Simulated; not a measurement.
# Simulated STM of 1T-BiSI, 2 layers, AB

Wanted: filled- and empty-state images of 1T-BiSI, 2 layers, AB.

Program: an electronic-structure code. Level of theory: plane-wave DFT, PBE-D4, built-in PAW, in the first sound run; inputs show where later runs differ. Results are calculated unless marked as measured.

Most raw output is cut from this account.

### 1. The starting structure

The cell holds 6 atoms: 2 I, 2 Bi and 2 S. Its edges and angles: a = 4.237 Å, b = 4.237 Å, c = 49.193 Å, α = 90.0°, β = 90.0°, γ = 120.0°. Vacuum lies along c.

### 2. Relaxation

The starting cell is a guess, so the in-plane lattice and the atoms are relaxed first, with the slab cut off from its images along the normal.

input.yaml reads:

```yaml
crystal:
  lattice:
    - [4.237, 0.0, 0.0]
    - [-2.1185, 3.6693496358, 0.0]
    - [0.0, 0.0, 49.1925760177]
  atoms:
    - { symbol: I, position: [0.6666666667, 0.3333333333, 0.4075818268] }
    - { symbol: Bi, position: [0.0, 0.0, 0.4451721563] }
    - { symbol: S, position: [0.3333333333, 0.6666666667, 0.4679829737] }
    - { symbol: I, position: [0.0, 0.0, 0.5320170263] }
    - { symbol: Bi, position: [0.3333333333, 0.6666666667, 0.5696073558] }
    - { symbol: S, position: [0.6666666667, 0.3333333333, 0.5924181732] }
  periodic: [true, true, false]
kpoints:
  mp_grid: { grid: [8, 8, 1] }
hamiltonian:
  xc: pbe
  dispersion: d4
scf:
  occupations: { method: fermi_dirac, width: 0.05 }
  convergence: { dr2_threshold: 1.0e-09 }
relax:
  f_tol: 0.015
  max_steps: 90
  cell: {}
output:
  write_potential: true
  write_density: true
  volumetric_format: npy
```

Started as:

```bash
dft run input.yaml --threads 4 --pin off --max-ram 6144MiB --backend cpu --events-out ev --progress --plain --runs-dir out
```

Elapsed: 67 s, on 4 threads of Arm Neoverse V2, shared host; peak memory 1.4 GiB; 4.4 min of CPU time.

Relaxation path:

```
step  energy less that of the first step (eV)  largest force component (eV/Å)  volume (Å³)
   1                                   0.0000                          1.6069       764.80
   2                                  -0.5291                          0.2688       770.66
   3                                  -0.6152                          0.1229       745.89
   4                                  -0.6422                          0.0961       724.35
   5                                  -0.6436                          0.0183       726.14
   6                                  -0.6437                          0.0005       725.35
  7*                                  -0.6424                          0.0006       725.35
```

Relaxation steps marked * repeat the geometry before them on a plane-wave basis chosen anew for their cell, so energy and pressure can jump there.

Forces are held to the 6 operations that the run works with; a distortion that breaks them can't arise in this run.

```
cell as run  before  after  change
      a (Å)   4.237  4.126  -2.6 %
      b (Å)   4.237  4.126  -2.6 %
```

The atoms that moved most (Å, along periodic axes as changes of fractional coordinates times the final cell, across vacuum about the mean position):

```
atom     dx     dy      dz  length
  I1  0.000  0.000  -0.544   0.544
  S6  0.000  0.000   0.510   0.510
 Bi5  0.000  0.000   0.275   0.275
 Bi2  0.000  0.000  -0.207   0.207
  I4  0.000  0.000  -0.060   0.060
  S3  0.000  0.000   0.026   0.026
```

Final coordinates:

```xyz
6
Lattice="4.1263 0.0000 0.0000 -2.0631 3.5735 0.0000 0.0000 0.0000 49.1926" Properties=species:S:1:pos:R:3
I     2.0631    1.1912   19.5064
Bi    0.0000    0.0000   21.6924
S     0.0000    2.3823   23.0474
I     0.0000    0.0000   26.1113
Bi    0.0000    2.3823   28.2950
S     2.0631    1.1912   29.6523
```

The lattice constant a goes from 4.237 to 4.126 Å.

### 3. Band densities for the images

This step: plane-wave DFT, PBE-D4, built-in PAW; Tersoff-Hamann images.

In the Tersoff-Hamann model the current follows the density of the states between the Fermi level and the bias, at the tip's place. That density is a faint tail, so the mesh is dense, empty bands are added and converged tightly, and narrow windows give the spectrum.

The cell differs from the one that the last finished run ended in (c 49.193 → 27.146 Å).

input.yaml reads:

```yaml
crystal:
  lattice:
    - [4.1262800455, 0.0, 0.0]
    - [-2.0631400228, 3.5734633425, 0.0]
    - [0.0, 0.0, 27.1458683355]
  atoms:
    - { symbol: I, position: [0.6666666667, 0.3333333333, 0.3131231573] }
    - { symbol: Bi, position: [0.0, 0.0, 0.3936512531] }
    - { symbol: S, position: [0.3333333333, 0.6666666667, 0.443565233] }
    - { symbol: I, position: [0.0, 0.0, 0.5564320303] }
    - { symbol: Bi, position: [0.3333333333, 0.6666666667, 0.6368765608] }
    - { symbol: S, position: [0.6666666667, 0.3333333333, 0.6868768427] }
kpoints:
  mp_grid: { grid: [18, 18, 1] }
hamiltonian:
  xc: pbe
  dispersion: d4
scf:
  occupations: { method: fermi_dirac, width: 0.05 }
  convergence: { dr2_threshold: 1.0e-09 }
  n_extra_bands: 13
efield:
  axis: 3
  dipole_correction: true
  ramp_position: 0.97
  ramp_width: 0.06
output:
  band_densities:
    - { e_range: [-1.0, 0] }
    - { e_range: [-1.5, 0] }
    - { e_range: [-2.5, 0] }
    - { e_range: [0, 1.0] }
    - { e_range: [0, 1.5] }
    - { e_range: [0, 2.5] }
    - { e_range: [-3.0, -2.8] }
    - { e_range: [-2.8, -2.6] }
    - { e_range: [-2.6, -2.4] }
    - { e_range: [-2.4, -2.2] }
    - { e_range: [-2.2, -2.0] }
    - { e_range: [-2.0, -1.8] }
    - { e_range: [-1.8, -1.6] }
    - { e_range: [-1.6, -1.4] }
    - { e_range: [-1.4, -1.2] }
    - { e_range: [-1.2, -1.0] }
    - { e_range: [-1.0, -0.8] }
    - { e_range: [-0.8, -0.6] }
    - { e_range: [-0.6, -0.4] }
    - { e_range: [-0.4, -0.2] }
    - { e_range: [-0.2, 0.0] }
    - { e_range: [0.0, 0.2] }
    - { e_range: [0.2, 0.4] }
    - { e_range: [0.4, 0.6] }
    - { e_range: [0.6, 0.8] }
    - { e_range: [0.8, 1.0] }
    - { e_range: [1.0, 1.2] }
    - { e_range: [1.2, 1.4] }
    - { e_range: [1.4, 1.6] }
    - { e_range: [1.6, 1.8] }
    - { e_range: [1.8, 2.0] }
    - { e_range: [2.0, 2.2] }
    - { e_range: [2.2, 2.4] }
    - { e_range: [2.4, 2.6] }
    - { e_range: [2.6, 2.8] }
    - { e_range: [2.8, 3.0] }
  band_residual_tolerance: 0.0001
  dos: { projected: true, e_range: [-5, 4] }
  write_potential: true
  write_density: true
  volumetric_format: npy
```

Run time: 24 s. Hardware: 4 threads; peak memory 1.3 GiB; 94 s of CPU time.

Numbers from this step:

* dipole along the normal: -0.06136 e·Å
* decay constant at -1 V: 1.350 Å⁻¹
* decay constant at -1.5 V: 1.404 Å⁻¹
* decay constant at -2.5 V: 1.455 Å⁻¹
* decay constant at +1 V: 1.126 Å⁻¹
* decay constant at +1.5 V: 1.090 Å⁻¹
* decay constant at +2.5 V: 1.090 Å⁻¹
* step between the vacuum levels: 0.7530 eV

Tip height over the top atom over a1 and a2. Constant current at the density 6.529e-06 e/Å^3, sample bias +1.5 V.

Ten even steps from '0' (3.43 Å) to '9' (3.55 Å), each cell a mean:
```
000112334566677776655432211000
001123345566777766554432211000
111233455666777666554332211111
223344556667777666554332221111
333445566777777666554433322222
444556667777777666554444333334
555666677777777666555554444445
666667777777777666666555555555
666777777777777776666666666666
777777777777777777777777777777
777776666667777777788888888877
776666666666677788889999988877
666655555666677888999999988877
665555555556677889999999988776
554444444556677899999999887765
443333344456678899999998876655
332222334456678899999988766544
221112233455678889998877654432
111111223456677888888766543321
000011223456677888877655432211
000011233456677777776554322100
000011234456677777665543221000
```
Columns: a1 from 0 to 0.967; rows upwards: a2 from 0 to 0.967.

Tip height over the top atom over a1 and a2. Constant current at the density 8.259e-09 e/Å^3, sample bias +1 V.

Ten even steps from '0' (3.43 Å) to '9' (3.59 Å), each cell a mean:
```
555444333221111111122333444555
444444443333333333333444444444
444444445555555555544444444444
344445566667777666555444433333
333455667888888776554433332223
223456778999998776543222222222
123456789999998754322111111111
112356789999987543110011111100
012356789998765321000112221100
002356788887643100012233332100
002356788765421000123455443100
012356676643200012356676543200
012455665432000124577877653100
013455554321001246788887643100
123445443210013467889887542100
234444432111123567888875432111
334444332111234567777654321112
344444322111233455555432211123
444444322111123334333221111233
455443322111111111111111122344
555443322110000000000111233444
555444332110000000001122334455
```
Columns: a1 from 0 to 0.967; rows upwards: a2 from 0 to 0.967.

Tip height over the top atom over a1 and a2. Constant current at the density 1.267e-05 e/Å^3, sample bias -1.5 V.

Values in Å, 12 rows by 16 columns, each cell a mean:
```
3.33 3.34 3.36 3.39 3.42 3.44 3.46 3.47 3.47 3.45 3.43 3.41 3.38 3.36 3.34 3.33
3.37 3.36 3.36 3.36 3.36 3.37 3.37 3.37 3.37 3.37 3.36 3.36 3.37 3.37 3.37 3.37
3.42 3.39 3.36 3.33 3.30 3.28 3.28 3.29 3.31 3.33 3.37 3.40 3.42 3.44 3.45 3.44
3.47 3.42 3.36 3.31 3.26 3.24 3.24 3.28 3.33 3.39 3.44 3.48 3.51 3.52 3.52 3.50
3.50 3.44 3.37 3.30 3.25 3.25 3.29 3.35 3.43 3.49 3.54 3.58 3.60 3.60 3.58 3.55
3.52 3.45 3.37 3.31 3.28 3.31 3.37 3.45 3.52 3.58 3.62 3.65 3.66 3.65 3.62 3.58
3.51 3.44 3.37 3.33 3.34 3.39 3.47 3.54 3.61 3.65 3.68 3.70 3.69 3.67 3.64 3.58
3.49 3.41 3.36 3.36 3.40 3.46 3.54 3.60 3.66 3.69 3.71 3.71 3.70 3.67 3.62 3.56
3.44 3.38 3.36 3.39 3.45 3.52 3.58 3.64 3.68 3.70 3.71 3.70 3.68 3.64 3.58 3.51
3.39 3.36 3.37 3.41 3.48 3.54 3.60 3.64 3.67 3.68 3.68 3.66 3.63 3.58 3.52 3.45
3.34 3.34 3.37 3.42 3.48 3.54 3.58 3.61 3.63 3.63 3.62 3.59 3.55 3.50 3.44 3.38
3.32 3.33 3.37 3.41 3.46 3.50 3.54 3.56 3.56 3.56 3.54 3.50 3.46 3.41 3.37 3.33
```
Columns: a1 from 0 to 0.967; rows upwards: a2 from 0 to 0.967.

Tip height over the top atom over a1 and a2. Constant current at the density 2.986e-05 e/Å^3, sample bias -2.5 V.

Ten even steps from '0' (3.28 Å) to '9' (3.72 Å), each cell a mean:
```
000111223344444444443322111000
001111222333333333332221110000
111111122222222222222111111111
222111111111111111111122222222
322221111100001111112222333333
333221110000000111223334444444
443321100000001122334455555554
543321100000011233445566666655
544321100000122345566777777766
554321100001233456677788887776
554321100112344567788888888776
554321111223456678889999988776
543321112234566788999999988776
543221122345667889999999988766
433211223445678899999999987765
432111223456778899999999887654
321111234456778899999988776544
211112234566778899998887765443
110112234566778888888776654332
000012234556677777777665543221
000012234455666777666554332110
000012233445556666555443221100
```
Columns: a1 from 0 to 0.967; rows upwards: a2 from 0 to 0.967.

Density over a1 and a2. Constant height 3.5 Å over the top atom, sample bias +2.5 V.

Ten even steps from '0' (4.34 × 1e-5 e/Å³) to '9' (7.93 × 1e-5 e/Å³), each cell a mean:
```
000001112233333333332211100000
000011112222333322222111000000
000111111222222222111111000000
111111111111111111111111111111
111111111111111111111111111111
222211111111111111122222222222
322221111111111122223333333333
333221111111111222334444444444
433221111111122233445556665554
443221111111223344566677766655
443221111112233455677788777665
433221111122344567788898887665
432221111223445678899999887665
332211112233456788999999887654
322111112234567789999999876554
221111112334567889999998766543
211111122345567889999887655432
110001122345667788888776544321
000001122345567777777665433211
000001122344566666665544322110
000001122334455555554433211000
000001122334444444443322110000
```
Columns: a1 from 0 to 0.967; rows upwards: a2 from 0 to 0.967.

The local density of states 4 A over the top atom by energy, zero at the Fermi level of the run, which the smearing sets inside the gap; values in e/(Å³ eV):

```
energy (eV)  mean over the cell  over S (atom 6)  over Bi (atom 5)
      -2.90              5.4e-7           1.1e-6            1.9e-7
      -2.70              1.4e-6           2.2e-6            1.0e-6
      -2.50              2.5e-6           4.5e-6            1.6e-6
      -2.30              3.0e-6           5.1e-6            2.1e-6
      -2.10              3.9e-6           7.2e-6            2.8e-6
      -1.90              4.4e-6           7.7e-6            3.2e-6
      -1.70              3.9e-6           6.9e-6            2.6e-6
      -1.50              3.3e-6           5.8e-6            1.7e-6
      -1.30              3.9e-6           6.6e-6            2.1e-6
      -1.10              5.9e-6           9.8e-6            4.1e-6
      -0.90              4.5e-6           7.9e-6            2.9e-6
      -0.70                   0                0                 0
      -0.50                   0                0                 0
      -0.30                   0                0                 0
      -0.10                   0                0                 0
       0.10                   0                0                 0
       0.30                   0                0                 0
       0.50                   0                0                 0
       0.70             1.8e-11          1.2e-10           3.4e-11
       0.90              1.3e-8           1.4e-8            1.5e-8
       1.10              1.4e-6           1.7e-6            1.3e-6
       1.30              4.5e-6           5.4e-6            4.7e-6
       1.50              1.4e-5           1.4e-5            1.4e-5
       1.70              2.0e-5           2.6e-5            1.8e-5
       1.90              1.5e-5           2.0e-5            1.3e-5
       2.10              1.7e-5           2.2e-5            1.4e-5
       2.30              1.6e-5           2.6e-5            1.1e-5
       2.50              1.7e-5           2.4e-5            1.3e-5
       2.70              2.9e-5           3.5e-5            2.0e-5
       2.90              5.0e-5           5.8e-5            3.5e-5
```

States from 0 to 2.5 eV. The planar mean of the window's density by height over the top atom:

```
height over the top atom (Å)  planar mean of the window's density (e/Å³)
                        1.50                                     0.00353
                        1.75                                     0.00215
                        2.00                                     0.00131
                        2.25                                      7.9e-4
                        2.50                                      4.7e-4
                        2.75                                      2.8e-4
                        3.00                                      1.6e-4
                        3.25                                      9.7e-5
                        3.50                                      5.6e-5
                        3.75                                      3.3e-5
                        4.00                                      1.9e-5
                        4.25                                      1.1e-5
                        4.50                                      6.3e-6
                        4.75                                      3.7e-6
                        5.00                                      2.1e-6
                        5.25                                      1.2e-6
                        5.50                                      7.1e-7
                        5.75                                      4.2e-7
                        6.00                                      2.4e-7
                        6.25                                      1.4e-7
                        6.50                                      8.4e-8
                        6.75                                      5.0e-8
                        7.00                                      3.0e-8
```

Projected DOS per atom over height of the atomic layer and energy from the Fermi level. Layers: I Bi S I Bi S from below.

Ten even steps from '_' (0.00 states/eV) to '@' (2.98 states/eV), each cell a mean:
```
____________
________....
__::..::@@==
::@@==..**::
..++::__==..
__==....==..
..==..__::__
__..________
____________
____________
____________
____________
..__--++..**
**..==##__==
##__==%%__++
##__====..==
++__==::..--
::..::--::--
--::==::::--
::::::::::::
::::::::::::
..::::..::..
```
Columns: height of the atomic layer (Å) from 8.5 to 18.6 (not evenly spaced); rows upwards: energy from the Fermi level (eV) from -4.97 to 3.92.

Band density in the ca plane at fractional y = 0.000, with atoms of Bi and I within 0.2 Å of it.

Ten even steps from '0' (-0.19 × 1e-3 Å⁻³) to '9' (10.00 × 1e-3 Å⁻³), each cell a mean:
```
00000000000000000000000000002575866521000000
00000000000000000000000000001379887410001110
00000000000000000000000000000247985200011222
00000000000000000000000000000013332000012444
00000000000000000000000000000001110001002566
00000000000000000000000000000000000001002576
00000000000000000000000000000011221000002455
00000000000000000000000000000135653100012332
00000000000000000000000000001369997310001111
00000000000000000000000000001477767521000000
00000000000000000000000000002575965631000000
```
Columns run along c (16.0 Å, from fractional 0.12 to 0.71 of the cell), rows up along a (4.1 Å). Atoms in or near the plane, at fractional coordinates: Bi at (0.39, 0.00), I at (0.56, 0.00).

Band density in the ca plane at fractional y = 0.000, with atoms of Bi and I within 0.2 Å of it.

Ten even steps from '0' (-0.01 Å⁻³) to '9' (0.11 Å⁻³), each cell a mean:
```
00000000000000000000001200110000013448443110
00000000000000000000001221110000012588863110
00000000000000000011000111000000012479852110
00000000000000000111110000011111001234321110
00000000000000000112210000112211000111110111
00000000000000000122211000112211000011100111
00000000000000000112110000111111000122211111
00000000000000000011100010001110001356532110
00000000000000000000000121100000012589963110
00000000000000000000001211110000013567653110
00000000000000000000001200110000012338433210
```
Columns run along c (16.0 Å, from fractional 0.06 to 0.65 of the cell), rows up along a (4.1 Å). Atoms in or near the plane, at fractional coordinates: Bi at (0.39, 0.00), I at (0.56, 0.00).

Band density in the ca plane at fractional y = 0.000, with atoms of Bi and I within 0.2 Å of it.

Values in Å⁻³, 6 rows by 16 columns, each cell a mean:
```
0.00 0.00 0.00 0.00 0.00 0.00 0.01 0.01 0.04 0.03 0.01 0.01 0.13 0.21 0.18 0.03
0.00 0.00 0.00 0.00 0.00 0.01 0.04 0.05 0.03 0.02 0.03 0.02 0.06 0.19 0.11 0.02
0.00 0.00 0.00 0.00 0.00 0.01 0.09 0.12 0.03 0.02 0.06 0.03 0.01 0.04 0.02 0.02
0.00 0.00 0.00 0.00 0.00 0.01 0.08 0.10 0.02 0.02 0.05 0.03 0.02 0.06 0.04 0.02
0.00 0.00 0.00 0.00 0.00 0.01 0.03 0.04 0.03 0.03 0.02 0.01 0.08 0.22 0.15 0.02
0.00 0.00 0.00 0.00 0.00 0.00 0.01 0.01 0.04 0.03 0.01 0.01 0.14 0.20 0.18 0.03
```
Columns run along c (16.0 Å, from fractional 0.06 to 0.65 of the cell), rows up along a (4.1 Å). Atoms in or near the plane, at fractional coordinates: Bi at (0.39, 0.00), I at (0.56, 0.00).

Over the biases and setpoints the corrugation runs from 0.12 to 0.52 Å.

(Continued in part 2 of 3.)

[Logs are printed without paths, hosts, clocks, repeated set-up lines and the standing remarks that a program may print on its own settings, such as how far it seeks lower states.]

[Hosts, paths, dates, database ids (printed as entryN), source tags and the programs' standing remarks are cut or masked in the printed files.]
